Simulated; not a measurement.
Entries from a set of simulations; values are calculated unless marked as measured.

### Fe wire along [100], 21 atoms a period: bands along the axis

The cell holds 21 atoms: 21 Fe. Cell: a = 15.290 Å, b = 15.290 Å, c = 2.719 Å, α = 90.0°, β = 90.0°, γ = 90.0°. Vacuum lies along a and b. The structure's axis is c.

```
method                                                      : DFT PBE, plane waves, PAW; relaxation of a wire's period; PAW set soft_1 (and 1 further level or step)
program                                                     : unnamed code
settings of one run                                         : cutoff 420 eV, 1×1×29 k-mesh, Fermi-Dirac occupations, smearing width 0.05 eV, collinear spin, PAW set soft 1, starting moments on Fe, summing to 50.4 μB
cost                                                        : 2 runs, 51 min in all on 4 threads of Arm Neoverse N1, shared host (the runs of this entry)
notes                                                       : The run is spin-polarised, with a total moment of 55.72 μB a cell (absolute 57.80). Values taken over the cell’s volume include its vacuum. No search over magnetic orders was made; another may lie lower.
cell length, PBE                                            : 2.719 Å
absolute moment, PBE                                        : 57.9 μB
ballistic conductance by band crossings, a lower bound, PBE : 13 G₀
```

Under PBE the cell's length is 2.72 Å, the absolute moment is 57.90 μB a cell, and the bands cross the Fermi level 26 times between Γ and Z, which gives a perfect wire at least 13 G₀ (opposite crossings within one step of the path cancel in such a count). In the perfect wire the moments were started parallel, and no opposed start was run.

[Logs are printed without paths, hosts, clocks, repeated set-up lines and the standing remarks that a program may print on its own settings, such as how far it seeks lower states.]

[Hosts, paths, dates, database ids (printed as entryN), source tags and the programs' standing remarks are cut or masked in the printed files.]
